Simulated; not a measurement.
## (10,10) carbon nanotube bundle (120 atoms): a reference run and its variants

The cell holds 120 atoms: 120 C. Cell: a = 16.863 Å, b = 16.863 Å, c = 7.380 Å, α = 90.0°, β = 90.0°, γ = 120.0°. It derives from C (graphene). Graphene sheet (a = 2.46 Å) rolled into a (10,10) tube of diameter 13.56 Å, 3 periods, hexagonal bundle with 3.3 Å between walls; not relaxed, displaced by a Gaussian of 0.02 Å.

Geometry: as built.

Reference run: Kohn-Sham DFT, PBE+D4, PAW (set soft_2), plane waves, cutoff 420 eV, k-mesh 1×1×2, fermi-dirac smearing of 0.05 eV.

```
r.m.s. force component : 1.232 eV/Å
pressure               : 1.327 GPa
SCF cycles             : 8
time                   : 26 s on 8 threads of Intel Xeon Platinum 8488C (Sapphire Rapids), shared host
```

**Question.** The same geometry is run again with each of these changes. How far do the results move, and how long does each run take?
- support functions medium
- JTH PAW set (780 eV)
- k-mesh 2×2×3
- functional RPBE+D4

Each row is set against the plane-wave reference (Kohn-Sham DFT, PBE+D4, PAW (set soft_2), plane waves; r.m.s. force component 1.23 eV/Å). Energies are set beside the reference only for runs with its functional, potentials and electron count. Times are for 8 threads of Intel Xeon Platinum 8488C (Sapphire Rapids), shared host. The reference's time includes the DOS and grids, which some other runs skip.

```
                     run  Δ force, r.m.s. (meV/Å)  share of r.m.s. force (%)  Δ energy (meV/atom)  Δ pressure (GPa)  cycles     time  host memory (GiB)
               reference                        -                          -                    -                 -       8     26 s                6.3
support functions medium                    0.927                     0.0752                -3.54            -0.017      13     93 s                3.5
    JTH PAW set (780 eV)                     3.17                      0.257                    -            -0.223      10     62 s                 12
            k-mesh 2×2×3                     47.1                       3.82                -3.88           -0.0277       8  2.1 min                 11
      functional RPBE+D4                     17.6                       1.43                    -             0.386       8     24 s                6.3
```

Among the changes of functional, dispersion, potentials or spin set against this reference, functional RPBE+D4 moves the forces most, by 18 meV/Å r.m.s. (1.4 %). Among numerical settings the force difference runs from 0.93 meV/Å (support functions medium) to 47 meV/Å (k-mesh 2×2×3). The tighter setting k-mesh 2×2×3 moves forces by 3.8 %, so the reference isn't converged in that respect. At 120 atoms the run with support functions medium takes roughly 3.6 times the time of plane waves (whose run also made extra analyses, so the like-for-like ratio is larger), in 13 SCF cycles against 8. Differences between support functions and plane waves include what basis error the plane-wave run still has. 

[Logs are printed without paths, hosts, clocks, repeated set-up lines and the standing remarks that a program may print on its own settings, such as how far it seeks lower states.]

[Hosts, paths, dates, database ids (printed as entryN), source tags and the programs' standing remarks are cut or masked in the printed files.]
